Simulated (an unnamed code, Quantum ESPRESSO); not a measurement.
# Capacitance and image plane of a charged Cu(111) slab facing a plane electrode

When a metal surface is charged against an electrode a few ångströms away, the capacitance depends on where the metal's "plate" is taken to be. Half an ångström matters in such a gap, as it does in models of electrochemical interfaces and in field calculations at surfaces. We take a five-layer Cu(111) slab, place the plate at the jellium edge, and then find from computed electrode levels where the screening charge sits for either sign of charge.

## From Poisson's equation to the image plane

Let $z$ run outwards from the outermost nuclei to the electrode at $z=g$, and average all charge densities over planes parallel to the surface. Charging the slab changes its density by $\delta\rho(z)$, with

$$\int\delta\rho\,dz=\sigma=\frac{q}{A}.$$

The change of the electrostatic potential obeys

$$\frac{d^2\delta\phi}{dz^2}=-\frac{\delta\rho}{\varepsilon_0}.$$

The first approximation is that the slab is thick enough to screen completely. At a point $z_i$ inside it the added field then vanishes, and the Fermi level keeps its distance from the inner potential. One integration gives

$$\frac{d\delta\phi}{dz}=-\frac{1}{\varepsilon_0}\int_{z_i}^{z}\delta\rho(z')\,dz'.$$

Beyond the excess charge the field is therefore $F=\sigma/\varepsilon_0$. We integrate again up to the electrode and exchange the order of the integrals:

$$\delta\phi(g)-\delta\phi(z_i)=-\frac{1}{\varepsilon_0}\int_{z_i}^{g}(g-z')\,\delta\rho(z')\,dz'=-\frac{\sigma}{\varepsilon_0}(g-z_0),$$

$$z_0=\frac{1}{\sigma}\int z'\,\delta\rho(z')\,dz'.$$

The centroid $z_0$ of the excess charge is the image plane. An electron has charge $-e$, so its potential energy at the electrode, counted from the Fermi level, is

$$U=U_0+eF(g-z_0).$$

The voltage belonging to the charge is $(U-U_0)/e$, and hence

$$\frac{C}{A}=\frac{\varepsilon_0}{g-z_0}.$$

The second approximation fixes $z_0$. In the jellium picture the ionic charge of each layer is smeared over one layer spacing $d$, centred on the layer, so the background ends at $d/2$. We put the excess charge there as a thin sheet, $z_0=d/2$, for both signs.

## The plate at the jellium edge

| quantity | symbol | value | unit | origin |
| --- | --- | --- | --- | --- |
| distance from the outermost atoms to the electrode | $g$ | 5.000 | Å | computed [1] |
| spacing of the metal's layers | $d$ | 2.085 | Å | computed [1] |
| area of the surface cell | $A$ | 5.643 | Å² | computed [1] |
| positive charge of the cell (electrons removed) | $q_+$ | 0.03390 | e | computed [1] |
| negative charge of the cell (electrons added) | $q_-$ | −0.01690 | e | computed [1] |
| electrode's potential energy over the Fermi level, neutral slab | $U_0$ | 4.777 | eV | computed [1] |
| computed electrode level, positive charge | $U_+^{ref}$ | 8.598 | eV | computed [1] |
| computed electrode level, negative charge | $U_-^{ref}$ | 2.958 | eV | computed [1] |

[1] Computed: Quantum ESPRESSO 7.5, plane-wave DFT, PBE, GBRV ultrasoft pseudopotentials.

Constants: $\varepsilon_0$ = 8.8542×10⁻¹² F/m; $e$ = 1.6022×10⁻¹⁹ C.

In the origin column, "computed" covers both what went into the calculation and what came out of it. Gap, layer spacing, cell area and charges were set beforehand; only the electrode levels are results. Spacing and area follow from copper's measured lattice constant, and neither the lattice nor the atoms were relaxed with PBE. The tabulated spacing is larger, by one unit in its last digit, than an ideal lattice with the tabulated area would have; this is far too little to matter for the position of the plate.

With charges in $e$ and lengths in Å, the vacuum permittivity is

$$\tilde\varepsilon_0=\frac{8.8542\times10^{-12}}{1.6022\times10^{-19}}\times10^{-10}=0.005526\ e/(\mathrm{V\,Å}).$$

The field for the positive charge is

$$F_+=\frac{q_+}{\tilde\varepsilon_0A}=\frac{0.03390}{0.005526\times5.643}=1.087\ \mathrm{V/Å}.$$

The distance from plate to electrode is $g-d/2=5.000-2.085/2=3.958$ Å. Since 1 F/m² is 100 µF/cm²,

$$C_J=\frac{8.8542\times10^{-12}}{3.958\times10^{-10}}\times100=2.237\ \mathrm{µF/cm^2}.$$

A field in V/Å times a length in Å gives the energy of an electron directly in eV. For the positive charge

$$U_+=4.777+1.087\times3.958=9.079\ \mathrm{eV}.$$

For the negative charge the field is $-0.01690/0.03118=-0.5420$ V/Å, and

$$U_-=4.777-0.5420\times3.958=2.632\ \mathrm{eV}.$$

## Where the charge sits

The computed levels $U_\pm^{\mathrm{ref}}$ let us turn the formula round and solve for the centroid:

$$z_{0,+}=5.000-\frac{8.598-4.777}{1.087}=1.48\ \mathrm{Å},$$

$$z_{0,-}=5.000-\frac{2.958-4.777}{-0.5420}=1.64\ \mathrm{Å}.$$

The jellium edge is at 1.04 Å, so both planes lie outside it, by about 0.4 and 0.6 Å.

The mean capacitance of the calculation between these two charges is

$$C_{\mathrm{ref}}=\frac{8.139\times10^{-21}}{5.643\times10^{-20}\times5.640}\times100=2.557\ \mathrm{µF/cm^2}.$$

## How the plane moves with the charge

The two charges differ in size as well as in sign, so the 0.16 Å between their planes is not the effect of sign alone. The computed levels at equal and opposite charges separate the two.

Computed electrode level against charge (computed: Quantum ESPRESSO 7.5, plane-wave DFT, PBE, GBRV ultrasoft pseudopotentials):

| charge (e a cell) | level (eV) |
| --- | --- |
| −0.01690 | 2.958 |
| −0.008500 | 3.853 |
| 0 | 4.777 |
| 0.008500 | 5.716 |
| 0.01690 | 6.658 |
| 0.03390 | 8.598 |

Suppose that for small charge the plane moves linearly, $z_0(\sigma)=z_0(0)-a\sigma$. Inserting this in the formula for $U$ gives

$$U(\sigma)+U(-\sigma)-2U_0=\frac{2ea\sigma^2}{\varepsilon_0}.$$

At $\pm0.01690\,e$ the left side is $6.658+2.958-2\times4.777$, or about 0.06 eV: the level rises slightly more for the positive charge than it falls for the negative one. Divided by the field of 0.54 V/Å, this puts the plane about 0.1 Å farther out for the negative charge than for the equal positive one. At $\pm0.008500\,e$ the mismatch is $5.716+3.853-2\times4.777$, or about 0.015 eV. Doubling the charge thus raises the mismatch about fourfold, as the linear law requires. The plane does not jump when the sign changes; it slides steadily through a neutral position near 1.6 Å.

## Comparison with the full calculation

| step | symbol | value | unit |
| --- | --- | --- | --- |
| vacuum permittivity in e/(V Å) | $\tilde\varepsilon_0$ | 0.005526 | e/(V Å) |
| field for the positive charge | $F_+$ | 1.087 | V/Å |
| capacitance per area, plate at half a spacing | $C_J$ | 2.237 | µF/cm² |
| electrode level for the positive charge | $U_+$ | 9.079 | eV |
| electrode level for the negative charge | $U_-$ | 2.632 | eV |
| image plane implied by the positive charge | $z_{0,+}$ | 1.48 | Å |
| image plane implied by the negative charge | $z_{0,-}$ | 1.64 | Å |
| mean capacitance of the calculation | $C_{ref}$ | 2.557 | µF/cm² |

| quantity | model | reference value | unit | model less reference |
| --- | --- | --- | --- | --- |
| capacitance per area; reference: charged slab with an effective screening medium | 2.237 | 2.557 (a) | µF/cm² | −0.320 (−12.5 %) |
| electrode level, positive charge | 9.079 | 8.598 (a) | eV | +0.48 |
| electrode level, negative charge | 2.632 | 2.958 (a) | eV | −0.326 |

(a) Full calculation, as in [1].

The reference is a plane-wave PBE calculation of the charged slab, not a measurement; only the lattice constant on which its atoms are held fixed is a measured one. The jellium-edge plate gives a capacitance 12.5 % too low. It also puts the electrode level too high for positive charge and too low for negative charge, as a plate too far from the electrode must when the field reverses. Charge, area, gap and neutral level are common to the estimate and the reference, so the whole miss lies in the position of the plate. Inserting the planes found above would remove it, but only because they were read from the same levels.

## What the miss says about copper

The jellium edge marks where the smeared ionic charge ends, but with the atoms held the excess charge is purely electronic. Copper's electrons at the Fermi level are mainly s–p electrons, on this face including those of a partly filled surface state, and their tails reach well into the vacuum. That the response is centred in this thin outer region, rather than at the edge of the background, is an argument from the nature of these states. The same picture explains the drift: added electrons enter the outer tail, while a positive charge draws the tail in, so that further electrons are taken from closer to the nuclei.

The half ångström matters because the gap is narrow. With $g$ at 1 nm the same displacement would change the capacitance by only about 6 %, and in a wide gap the jellium edge is good enough. The model also has a limit on the negative side. The electrode level sinks towards the Fermi level, and at somewhat under three times the negative charge used here it would reach it; electrons would then no longer be held at the metal. At a real surface the outer ions would also shift in the field and add their own displacement to the response.

Wall times in the study that this comes from, which may hold more runs than are used here (PBE, Cu, 5 atoms, k-mesh 12×12×1), on shared hosts:

| program | run | cutoff | hardware | runs | wall time |
| --- | --- | --- | --- | --- | --- |
| unnamed code | relaxation of atoms | 420 eV | 4 threads of Arm Neoverse V2 | 1 | 5.1 s |
